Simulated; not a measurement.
# Straining Cs2HgSe2 (Pbam): density functionals against G0W0, part 2 of 4

Does the cheap functional get the change of gap under strain right for Cs2HgSe2 (Pbam)?

A semilocal functional, HSE06 and G0W0, plane waves, PAW. Known limits of the many-body steps: not at the basis limit; no spin-orbit coupling; coarse k mesh.

So far. Step 3 (Unstrained: PBE): The gap is indirect, with the least direct gap 0.03 eV higher. Step 4 (Unstrained: G0W0): The gap on the mesh goes from 1.91 eV to 3.34 eV, a correction of +1.43 eV. Between the two edge states, bare exchange in place of the xc potential would open the gap by 6.39 eV, and correlation takes back 4.96 eV.

### 5. Unstrained: HSE06

The screened hybrid is the usual rung above semilocal functionals: a quarter of exact exchange, cut off beyond a few ångström.

This step: DFT, HSE06, plane waves, PAW; PAW set soft_1.

Input file input.yaml:

```yaml
crystal:
  lattice:
    - [8.1849, 0.0, 0.0]
    - [0.0, 10.3302, 0.0]
    - [0.0, 0.0, 4.7112]
  atoms:
    - { symbol: Cs, position: [0.3901365405, 0.8329788417, 0.5] }
    - { symbol: Cs, position: [0.6098634595, 0.1670211583, 0.5] }
    - { symbol: Cs, position: [0.8901365405, 0.6670211583, 0.5] }
    - { symbol: Cs, position: [0.1098634595, 0.3329788417, 0.5] }
    - { symbol: Hg, position: [0.5, 0.5, 0.0] }
    - { symbol: Hg, position: [0.0, 0.0, 0.0] }
    - { symbol: Se, position: [0.2263757857, 0.5956459031, 0.0] }
    - { symbol: Se, position: [0.7736242143, 0.4043540969, 0.0] }
    - { symbol: Se, position: [0.7263757857, 0.9043540969, 0.0] }
    - { symbol: Se, position: [0.2736242143, 0.0956459031, 0.0] }
kpoints:
  mp_grid: { grid: [2, 2, 4] }
  band_path:
    path:
      - [0.0, 0.0, 0.0]
      - [0.5, 0.0, 0.0]
      - [0.5, 0.5, 0.0]
      - [0.0, 0.5, 0.0]
      - [0.0, 0.0, 0.5]
      - [0.5, 0.0, 0.5]
      - [0.5, 0.5, 0.5]
      - [0.0, 0.5, 0.5]
      - [0.4, 0.0, 0.0]
    npoints: 1
hamiltonian:
  xc: hse06
  pseudopotentials: { kind: paw, paw: { folder: soft_1 } }
scf:
  occupations: { method: fixed }
  n_extra_bands: 7
output:
  eigenvalues: true
```

Started as:

```bash
$ dft run input.yaml --threads 2 --pin off --max-ram 92160MiB --backend cuda --events-out ev --progress --plain --runs-dir out --devices 1 --max-vram 13GiB
```

Numbers of over 12 decimals in the logs are rounded to 6 here.

The program printed:

```text
[...]
GPUs: using 1 of 1 available (devices: 1).
[...]
davidson cushion auto → on  (no smearing: the cushion is to keep the highest requested band from converging to the state above it; pin scf.eigensolver.cushion to override)
[...]
GPU FFT provider: cuFFT
GPU libraries: cuBLAS 13.8.2, cuFFT 12.4.0, cuSOLVER 12.3.4
Crystal: 10 atoms, lattice volume = 398.340 Å³
Basis set: ecut = 420 eV, 7743 PW (Γ)
Bands: 77, of which v1, the nominal top of the filled ones, is band 70 counted from 1 (69 counted from 0)
Symmetry: 8 space group operations
[...]
k-points: 12 of 16
[...]
GPU buffer pool allocated for 138240 grid points (all kernels)
[...]
SCF iter   1: F=—  HF=-72205.202600 eV  |F-HF|=—  |Δ(HF+E_count)|=         —  Δρ=3.98e-2  dr2=1.53e1  ethr=1.00e-1  ⟨swp⟩=9.0  Hψ=2613  notcnv=0
[...]
hybrid outer 2: dexx = +1.828e-6 eV, tail = 1.51e-7 eV, Δε = 3.60e-3 eV (about 1.42e-4 eV left of the loop's levels)
[...]
hybrid SCF converged: 2 outer / 10 inner (+6 warm-up), last move |dexx| = 1.83e-6 eV, tail = 1.51e-7 eV
Stability not checked: this state was not tested for a lower state beside it, because the functional holds exact exchange (a hybrid, or Hartree-Fock), whose exchange loop this test does not read (fock_operator; see scf.lower_state_search)
Free energy (F): -72232.597808 eV
Frozen-core exchange: fock
[...]
Internal energy: -72232.597808 eV  (E = F + TS)
E sigma→0 (E₀):  -72232.597808 eV
Fermi energy:    4.531089 eV
[...]
--- Band table (eV; the first three rows and the last of 12) ---
  k-point 0: bands = [... 66 lower, 4.2197, 4.3161, 4.4680, 4.5028, 7.3198, 8.2262, 8.4949, 9.1164, ... 3 higher]
  k-point 1: bands = [... 66 lower, 4.0120, 4.0225, 4.1856, 4.1974, 7.7183, 8.2272, 8.3391, 9.1012, ... 3 higher]
  k-point 2: bands = [... 66 lower, 3.8702, 3.9099, 3.9441, 4.1932, 8.0917, 8.1386, 8.2215, 8.3504, ... 3 higher]
  k-point 11: bands = [... 66 lower, 3.8090, 3.8090, 4.4426, 4.4426, 7.6959, 7.6959, 8.5628, 8.5628, ... 3 higher]
```

The job ended after 2.2 min (1 × NVIDIA H100 80GB HBM3 (shared by 6 runs) with 2 threads of AMD EPYC 7R13 (Zen 3), shared host; peak memory 1.8 GiB).

Numbers from this step:

```yaml
gap: 2.782 eV
valence_top_at: k = (0.400, 0.000, 0.000)
conduction_bottom_at: Γ
least_direct_gap: 2.817 eV
exact_exchange_fraction: 0.25
```

The gap stands +0.88 eV against PBE.

### 6. Hydrostatic +2.0 %: relaxing the ions

This step: DFT, PBE, plane waves, PAW; PAW set soft_1.

The cell differs from the one that the last finished run ended in (a 8.185 → 8.349 Å, b 10.330 → 10.537 Å, c 4.711 → 4.805 Å).

Input file input.yaml:

```yaml
crystal:
  lattice:
    - [8.348598, 0.0, 0.0]
    - [0.0, 10.536804, 0.0]
    - [0.0, 0.0, 4.805424]
  atoms:
    - { symbol: Cs, position: [0.3901365405, 0.8329788417, 0.5] }
    - { symbol: Cs, position: [0.6098634595, 0.1670211583, 0.5] }
    - { symbol: Cs, position: [0.8901365405, 0.6670211583, 0.5] }
    - { symbol: Cs, position: [0.1098634595, 0.3329788417, 0.5] }
    - { symbol: Hg, position: [0.5, 0.5, 0.0] }
    - { symbol: Hg, position: [0.0, 0.0, 0.0] }
    - { symbol: Se, position: [0.2263757857, 0.5956459031, 0.0] }
    - { symbol: Se, position: [0.7736242143, 0.4043540969, 0.0] }
    - { symbol: Se, position: [0.7263757857, 0.9043540969, 0.0] }
    - { symbol: Se, position: [0.2736242143, 0.0956459031, 0.0] }
kpoints:
  mp_grid: { grid: [4, 2, 4] }
hamiltonian:
  xc: pbe
  pseudopotentials: { kind: paw, paw: { folder: soft_1 } }
scf:
  occupations: { method: fermi_dirac, width: 0.02 }
relax:
  f_tol: 0.01
```

The program printed:

```text
GPUs: using 1 of 1 available (devices: 1).
[...]
GPU FFT provider: cuFFT
GPU libraries: cuBLAS 13.8.2, cuFFT 12.4.0, cuSOLVER 12.3.4
Crystal: 10 atoms, lattice volume = 422.721 Å³
Basis set: ecut = 420 eV, 8205 PW (Γ), exchange–correlation on 120×144×72 points (8 copies of the dense FFT grid, shifted against one another)
Bands: 84, of which v1, the nominal top of the filled ones, is band 70 counted from 1 (69 counted from 0)
[...]
atoms:
    - { symbol: Cs, position: [0.389197, 0.833533, 0.5] }
    - { symbol: Cs, position: [0.610803, 0.166467, 0.5] }
    - { symbol: Cs, position: [0.889197, 0.666467, 0.5] }
    - { symbol: Cs, position: [0.110803, 0.333533, 0.5] }
    - { symbol: Hg, position: [0.5, 0.5, 0.0] }
    - { symbol: Hg, position: [0, 0, 0.0] }
    - { symbol: Se, position: [0.231117, 0.594299, 0.0] }
    - { symbol: Se, position: [0.768883, 0.405701, 0.0] }
    - { symbol: Se, position: [0.731117, 0.905701, 0.0] }
    - { symbol: Se, position: [0.268883, 0.094299, 0.0] }
[key lines of the parts left out:]
SCF converged after 5 iterations
Free energy (F): -72200.085029 eV
Fermi energy:    5.575670 eV
```

It took 49 s on 1 × NVIDIA H100 80GB HBM3 (shared by 6 runs) with 2 threads; peak memory 1.1 GiB; 79 s of CPU time.

The steps of the relaxation:

| step | energy less that of the first step (eV) | largest force component (eV/Å) |
| --- | --- | --- |
| 1 | 0.0000 | 0.3827 |
| 2 | -0.0334 | 0.1014 |
| 3 | -0.0361 | 0.0094 |
| 4 | -0.0361 | 0.0094 |
| 5 | -0.0362 | 0.0062 |
| 6 | -0.0363 | 0.0013 |

The run keeps the 8 symmetry operations that it works with, so distortions that break them were not tested.

The atoms that moved most (Å):

```
atom      dx      dy     dz  length
 Se9   0.040   0.014  0.000   0.042
 Se8  -0.040   0.014  0.000   0.042
Se10  -0.040  -0.014  0.000   0.042
 Se7   0.040  -0.014  0.000   0.042
 Cs3  -0.008  -0.006  0.000   0.010
 Cs1  -0.008   0.006  0.000   0.010
 Cs2   0.008  -0.006  0.000   0.010
 Cs4   0.008   0.006  0.000   0.010
```

### 7. Hydrostatic +2.0 %: PBE

Input file input.yaml:

```yaml
crystal:
  lattice:
    - [8.348598, 0.0, 0.0]
    - [0.0, 10.536804, 0.0]
    - [0.0, 0.0, 4.805424]
  atoms:
    - { symbol: Cs, position: [0.3891974323, 0.8335326195, 0.5] }
    - { symbol: Cs, position: [0.6108025677, 0.1664673805, 0.5] }
    - { symbol: Cs, position: [0.8891974323, 0.6664673805, 0.5] }
    - { symbol: Cs, position: [0.1108025677, 0.3335326195, 0.5] }
    - { symbol: Hg, position: [0.5, 0.5, 0.0] }
    - { symbol: Hg, position: [0.0, 0.0, 0.0] }
    - { symbol: Se, position: [0.2311173824, 0.594299264, 0.0] }
    - { symbol: Se, position: [0.7688826176, 0.405700736, 0.0] }
    - { symbol: Se, position: [0.7311173824, 0.905700736, 0.0] }
    - { symbol: Se, position: [0.2688826176, 0.094299264, 0.0] }
kpoints:
  mp_grid: { grid: [4, 2, 6] }
  band_path:
    path:
      - [0.0, 0.0, 0.0]
      - [0.5, 0.0, 0.0]
      - [0.5, 0.5, 0.0]
      - [0.0, 0.5, 0.0]
      - [0.0, 0.0, 0.5]
      - [0.5, 0.0, 0.5]
      - [0.5, 0.5, 0.5]
      - [0.0, 0.5, 0.5]
      - [0.4, 0.0, 0.0]
    npoints: 1
hamiltonian:
  xc: pbe
  pseudopotentials: { kind: paw, paw: { folder: soft_1 } }
scf:
  occupations: { method: fermi_dirac, width: 0.02 }
  n_extra_bands: 7
output:
  eigenvalues: true
  forces: true
  stress: true
```

The program printed:

```text
[...]
GPUs: using 1 of 1 available (devices: 1).
[...]
GPU FFT provider: cuFFT
GPU libraries: cuBLAS 13.8.2, cuFFT 12.4.0, cuSOLVER 12.3.4
Crystal: 10 atoms, lattice volume = 422.721 Å³
Basis set: ecut = 420 eV, 8205 PW (Γ), exchange–correlation on 120×144×72 points (8 copies of the dense FFT grid, shifted against one another)
[...]
k-point 0: bands = [... 66 lower, 4.3073, 4.4437, 4.5935, 4.6080, 6.4813, 7.5212, 7.5586, 8.2469, ... 3 higher]
  k-point 1: bands = [... 66 lower, 4.1729, 4.3189, 4.4547, 4.4619, 6.7053, 7.4588, 7.5916, 8.3304, ... 3 higher]
  k-point 2: bands = [... 66 lower, 4.0959, 4.1996, 4.2090, 4.2151, 7.0518, 7.3841, 7.6436, 7.9104, ... 3 higher]
  k-point 23: bands = [... 66 lower, 3.9872, 3.9872, 4.5289, 4.5289, 7.0735, 7.0735, 7.6078, 7.6078, ... 3 higher]
[key lines of the parts left out:]
SCF converged after 10 iterations
Free energy (F): -72200.086373 eV
Fermi energy:    5.575442 eV
P = ⅓ Tr σ = 0.3831 GPa (3.831 kbar)
```

It took 20 s on 1 × NVIDIA H100 80GB HBM3 (shared by 6 runs) with 2 threads; peak memory 1.1 GiB.

This step gave:

| Quantity | Value |
| --- | --- |
| pressure | 0.3831 GPa |
| gap | 1.850 eV |
| valence top at | k = (0.400, 0.000, 0.000) |
| conduction bottom at | Γ |
| least direct gap | 1.873 eV |

The gap is indirect, with the least direct gap 0.02 eV higher.

### 8. Hydrostatic +2.0 %: G0W0

This step: G0W0 on PBE, plane waves, PAW; PAW set soft_1.

input.yaml, the sections that differ from step 7:

```yaml
kpoints:
  mp_grid: { grid: [2, 2, 4] }
scf:
  occupations: { method: fixed }
gw:
  n_empty_bands: 1043
  ecut_chi: 110.0
  qp_bands: [v3, c3]
  qp_kpoints: band_edges
  screening: { model: contour_deformation }
# crystal, hamiltonian: as in step 7
# output: removed
```

The program printed:

```text
GPUs: using 1 of 1 available (devices: 1).
[...]
GPU FFT provider: cuFFT
GPU libraries: cuBLAS 13.8.2, cuFFT 12.4.0, cuSOLVER 12.3.4
Crystal: 10 atoms, lattice volume = 422.721 Å³
Basis set: ecut = 420 eV, 8205 PW (Γ)
Bands: 84, of which v1, the nominal top of the filled ones, is band 70 counted from 1 (69 counted from 0)
Symmetry: 8 space group operations
[...]
k-points: 12 of 16
[...]
1    69      4.3301   -17.0362     2.0538   -13.9723  0.7454     3.2899     3.3200  root
[...]
11    70      4.5286   -17.3923     2.0050   -14.3968  0.7470     3.5111     3.5380  root
    11    71      7.0736    -4.8327    -2.9966    -8.1001  0.8105     7.3456     7.3445  root
    11    72      7.0736    -4.8327    -2.9966    -8.1001  0.8105     7.3456     7.3445  root
    11    73      7.6079   -10.3326    -3.2997   -14.3304  0.7829     8.3155     8.3059  root
[key lines of the parts left out:]
SCF converged after 10 iterations
Free energy (F): -72200.087637 eV
Fermi energy:    4.628005 eV
```

Elapsed: 5.5 min, on 1 × NVIDIA H100 80GB HBM3 (shared by 6 runs) with 2 threads; peak memory 5.7 GiB; 9.5 min of CPU time.

This step gave:

```yaml
bands_summed: 1113
rpa_eps_infinity_on_this_mesh_eigenvalues: 3.189, 3.478, 4.420
plane_waves_in_the_screening_matrix: 1097
g0w0_gap_on_the_mesh: 3.308 eV
k_of_the_valence_top: -0.5, 0, 0
k_of_the_conduction_bottom: 0, 0, 0
starting_gap_on_the_mesh: 1.853 eV
least_direct_g0w0_gap_on_the_computed_points: 3.335 eV
```

The gap on the mesh goes from 1.85 eV to 3.31 eV, a correction of +1.46 eV. Between the two edge states, bare exchange in place of the xc potential would open the gap by 6.33 eV, and correlation takes back 4.88 eV.

### 9. Hydrostatic +2.0 %: HSE06

This step: DFT, HSE06, plane waves, PAW; PAW set soft_1.

Edit input.yaml of step 8 so:

```diff
@@ -18,4 +18,16 @@
   mp_grid: { grid: [2, 2, 4] }
+  band_path:
+    path:
+      - [0.0, 0.0, 0.0]
+      - [0.5, 0.0, 0.0]
+      - [0.5, 0.5, 0.0]
+      - [0.0, 0.5, 0.0]
+      - [0.0, 0.0, 0.5]
+      - [0.5, 0.0, 0.5]
+      - [0.5, 0.5, 0.5]
+      - [0.0, 0.5, 0.5]
+      - [0.4, 0.0, 0.0]
+    npoints: 1
 hamiltonian:
-  xc: pbe
+  xc: hse06
   pseudopotentials: { kind: paw, paw: { folder: soft_1 } }
@@ -23,7 +35,8 @@
   occupations: { method: fixed }
-gw:
-  n_empty_bands: 1043
-  ecut_chi: 110.0
-  qp_bands: [v3, c3]
-  qp_kpoints: band_edges
-  screening: { model: contour_deformation }
+  n_extra_bands: 7
+output:
+  eigenvalues: true
+  write_density: true
+  write_potential: true
+  elf: true
+  volumetric_format: npy
```

The program printed:

```text
[...]
GPUs: using 1 of 1 available (devices: 1).
[...]
GPU FFT provider: cuFFT
GPU libraries: cuBLAS 13.8.2, cuFFT 12.4.0, cuSOLVER 12.3.4
Crystal: 10 atoms, lattice volume = 422.721 Å³
Basis set: ecut = 420 eV, 8205 PW (Γ)
Bands: 77, of which v1, the nominal top of the filled ones, is band 70 counted from 1 (69 counted from 0)
Symmetry: 8 space group operations
[...]
k-points: 12 of 16
[...]
E sigma→0 (E₀):  -72232.684165 eV
Fermi energy:    4.015222 eV
[...]
--- Band table (eV; the first three rows and the last of 12) ---
  k-point 0: bands = [... 66 lower, 3.6693, 3.8093, 3.9795, 3.9907, 6.7425, 7.7314, 7.9376, 8.5163, ... 3 higher]
  k-point 1: bands = [... 66 lower, 3.4741, 3.5619, 3.6942, 3.6957, 7.1686, 7.7140, 7.8412, 8.5697, ... 3 higher]
  k-point 2: bands = [... 66 lower, 3.3522, 3.4362, 3.4428, 3.6884, 7.6314, 7.6397, 7.6630, 7.8650, ... 3 higher]
  k-point 11: bands = [... 66 lower, 3.3273, 3.3273, 3.9073, 3.9073, 7.2481, 7.2481, 8.0060, 8.0060, ... 3 higher]
[key lines of the parts left out:]
Free energy (F): -72232.684165 eV
```

The job ended after 1.8 min (1 × NVIDIA H100 80GB HBM3 (shared by 6 runs) with 2 threads; peak memory 1.9 GiB).

This step gave:

| Property | Result |
| --- | --- |
| gap | 2.725 eV |
| valence top at | k = (0.400, 0.000, 0.000) |
| conduction bottom at | Γ |
| least direct gap | 2.752 eV |

The gap stands +0.87 eV against PBE.

### 10. Hydrostatic +2.0 %: relaxing the ions

This step: DFT, PBE, plane waves, PAW; PAW set soft_1.

Input file input.yaml:

```yaml
crystal:
  lattice:
    - [8.348598, 0.0, 0.0]
    - [0.0, 10.536804, 0.0]
    - [0.0, 0.0, 4.805424]
  atoms:
    - { symbol: Cs, position: [0.3901365405, 0.8329788417, 0.5] }
    - { symbol: Cs, position: [0.6098634595, 0.1670211583, 0.5] }
    - { symbol: Cs, position: [0.8901365405, 0.6670211583, 0.5] }
    - { symbol: Cs, position: [0.1098634595, 0.3329788417, 0.5] }
    - { symbol: Hg, position: [0.5, 0.5, 0.0] }
    - { symbol: Hg, position: [0.0, 0.0, 0.0] }
    - { symbol: Se, position: [0.2263757857, 0.5956459031, 0.0] }
    - { symbol: Se, position: [0.7736242143, 0.4043540969, 0.0] }
    - { symbol: Se, position: [0.7263757857, 0.9043540969, 0.0] }
    - { symbol: Se, position: [0.2736242143, 0.0956459031, 0.0] }
kpoints:
  mp_grid: { grid: [4, 2, 4] }
hamiltonian:
  xc: pbe
  pseudopotentials: { kind: paw, paw: { folder: soft_1 } }
scf:
  occupations: { method: fermi_dirac, width: 0.02 }
relax:
  f_tol: 0.01
```

The program printed:

```text
GPUs: using 1 of 1 available (devices: 1).
[...]
GPU FFT provider: cuFFT
GPU libraries: cuBLAS 13.8.2, cuFFT 12.4.0, cuSOLVER 12.3.4
Crystal: 10 atoms, lattice volume = 422.721 Å³
Basis set: ecut = 420 eV, 8205 PW (Γ), exchange–correlation on 120×144×72 points (8 copies of the dense FFT grid, shifted against one another)
Bands: 84, of which v1, the nominal top of the filled ones, is band 70 counted from 1 (69 counted from 0)
[...]
atoms:
    - { symbol: Cs, position: [0.389197, 0.833533, 0.5] }
    - { symbol: Cs, position: [0.610803, 0.166467, 0.5] }
    - { symbol: Cs, position: [0.889197, 0.666467, 0.5] }
    - { symbol: Cs, position: [0.110803, 0.333533, 0.5] }
    - { symbol: Hg, position: [0.5, 0.5, 0.0] }
    - { symbol: Hg, position: [0, 0, 0.0] }
    - { symbol: Se, position: [0.231117, 0.594299, 0.0] }
    - { symbol: Se, position: [0.768883, 0.405701, 0.0] }
    - { symbol: Se, position: [0.731117, 0.905701, 0.0] }
    - { symbol: Se, position: [0.268883, 0.094299, 0.0] }
[key lines of the parts left out:]
SCF converged after 5 iterations
Free energy (F): -72200.085029 eV
Fermi energy:    5.575670 eV
```

Elapsed: 33 s, on 1 × NVIDIA H100 80GB HBM3 (shared by 6 runs) with 2 threads; peak memory 1.1 GiB; 53 s of CPU time.

Step by step:

```
step  energy less that of the first step (eV)  largest force component (eV/Å)
   1                                   0.0000                          0.3827
   2                                  -0.0334                          0.1014
   3                                  -0.0361                          0.0094
   4                                  -0.0361                          0.0094
   5                                  -0.0362                          0.0062
   6                                  -0.0363                          0.0013
```

The run keeps the 8 symmetry operations that it works with, so distortions that break them were not tested.

The atoms that moved most (Å):

(Unchanged from step 6.)

Final coordinates:

```cif
data_structure
_symmetry_space_group_name_H-M 'P 1'
_symmetry_Int_Tables_number 1
_cell_length_a 8.3486
_cell_length_b 10.5368
_cell_length_c 4.8054
_cell_angle_alpha 90.000
_cell_angle_beta 90.000
_cell_angle_gamma 90.000
_cell_volume 422.72
loop_
_atom_site_label
_atom_site_type_symbol
_atom_site_fract_x
_atom_site_fract_y
_atom_site_fract_z
_atom_site_occupancy
Cs1 Cs 0.38920 0.83353 0.50000 1
Cs2 Cs 0.61080 0.16647 0.50000 1
Cs3 Cs 0.88920 0.66647 0.50000 1
Cs4 Cs 0.11080 0.33353 0.50000 1
Hg5 Hg 0.50000 0.50000 0.00000 1
Hg6 Hg 0.00000 0.00000 0.00000 1
Se7 Se 0.23112 0.59430 0.00000 1
Se8 Se 0.76888 0.40570 0.00000 1
Se9 Se 0.73112 0.90570 0.00000 1
Se10 Se 0.26888 0.09430 0.00000 1
```

### 11. Hydrostatic +2.0 %: PBE

Input file input.yaml:

```yaml
crystal:
  lattice:
    - [8.348598, 0.0, 0.0]
    - [0.0, 10.536804, 0.0]
    - [0.0, 0.0, 4.805424]
  atoms:
    - { symbol: Cs, position: [0.3891974323, 0.8335326195, 0.5] }
    - { symbol: Cs, position: [0.6108025677, 0.1664673805, 0.5] }
    - { symbol: Cs, position: [0.8891974323, 0.6664673805, 0.5] }
    - { symbol: Cs, position: [0.1108025677, 0.3335326195, 0.5] }
    - { symbol: Hg, position: [0.5, 0.5, 0.0] }
    - { symbol: Hg, position: [0.0, 0.0, 0.0] }
    - { symbol: Se, position: [0.2311173824, 0.594299264, 0.0] }
    - { symbol: Se, position: [0.7688826176, 0.405700736, 0.0] }
    - { symbol: Se, position: [0.7311173824, 0.905700736, 0.0] }
    - { symbol: Se, position: [0.2688826176, 0.094299264, 0.0] }
kpoints:
  mp_grid: { grid: [4, 2, 6] }
  band_path:
    path:
      - [0.0, 0.0, 0.0]
      - [0.5, 0.0, 0.0]
      - [0.5, 0.5, 0.0]
      - [0.0, 0.5, 0.0]
      - [0.0, 0.0, 0.5]
      - [0.5, 0.0, 0.5]
      - [0.5, 0.5, 0.5]
      - [0.0, 0.5, 0.5]
      - [0.4, 0.0, 0.0]
    npoints: 1
hamiltonian:
  xc: pbe
  pseudopotentials: { kind: paw, paw: { folder: soft_1 } }
scf:
  occupations: { method: fermi_dirac, width: 0.02 }
  n_extra_bands: 7
output:
  eigenvalues: true
  forces: true
  stress: true
```

The program printed:

```text
[...]
GPUs: using 1 of 1 available (devices: 1).
[...]
GPU FFT provider: cuFFT
GPU libraries: cuBLAS 13.8.2, cuFFT 12.4.0, cuSOLVER 12.3.4
Crystal: 10 atoms, lattice volume = 422.721 Å³
Basis set: ecut = 420 eV, 8205 PW (Γ), exchange–correlation on 120×144×72 points (8 copies of the dense FFT grid, shifted against one another)
[...]
k-point 0: bands = [... 66 lower, 4.3073, 4.4437, 4.5935, 4.6080, 6.4813, 7.5212, 7.5586, 8.2469, ... 3 higher]
  k-point 1: bands = [... 66 lower, 4.1729, 4.3189, 4.4547, 4.4619, 6.7053, 7.4588, 7.5916, 8.3304, ... 3 higher]
  k-point 2: bands = [... 66 lower, 4.0959, 4.1996, 4.2090, 4.2151, 7.0518, 7.3841, 7.6436, 7.9104, ... 3 higher]
  k-point 23: bands = [... 66 lower, 3.9872, 3.9872, 4.5289, 4.5289, 7.0735, 7.0735, 7.6078, 7.6078, ... 3 higher]
[key lines of the parts left out:]
SCF converged after 10 iterations
Free energy (F): -72200.086373 eV
Fermi energy:    5.575442 eV
P = ⅓ Tr σ = 0.3831 GPa (3.831 kbar)
```

Run time: 22 s. Hardware: 1 × NVIDIA H100 80GB HBM3 (shared by 6 runs) with 2 threads; peak memory 1.1 GiB; 27 s of CPU time.

Numbers from this step:

| Quantity | Value |
| --- | --- |
| pressure | 0.3831 GPa |
| gap | 1.850 eV |
| valence top at | k = (0.400, 0.000, 0.000) |
| conduction bottom at | Γ |
| least direct gap | 1.873 eV |

The gap is 1.850 eV, as in the run before at this level.

(Continued in part 3 of 4.)

[Paths, hosts, dates, memory and timing lines, banners, echoed tables and standing remarks are left out of the program output.]

[Logs are printed without paths, hosts, clocks, repeated set-up lines and the standing remarks that a program may print on its own settings, such as how far it seeks lower states.]

[Runs of the session that timed out or met a known fault of the program may be left out.]

[Cells called generated may have been cut or substituted from an entry of the Crystallography Open Database or the Materials Project.]

[Hosts, paths, dates, database ids (printed as entryN), source tags and the programs' standing remarks are cut or masked in the printed files.]
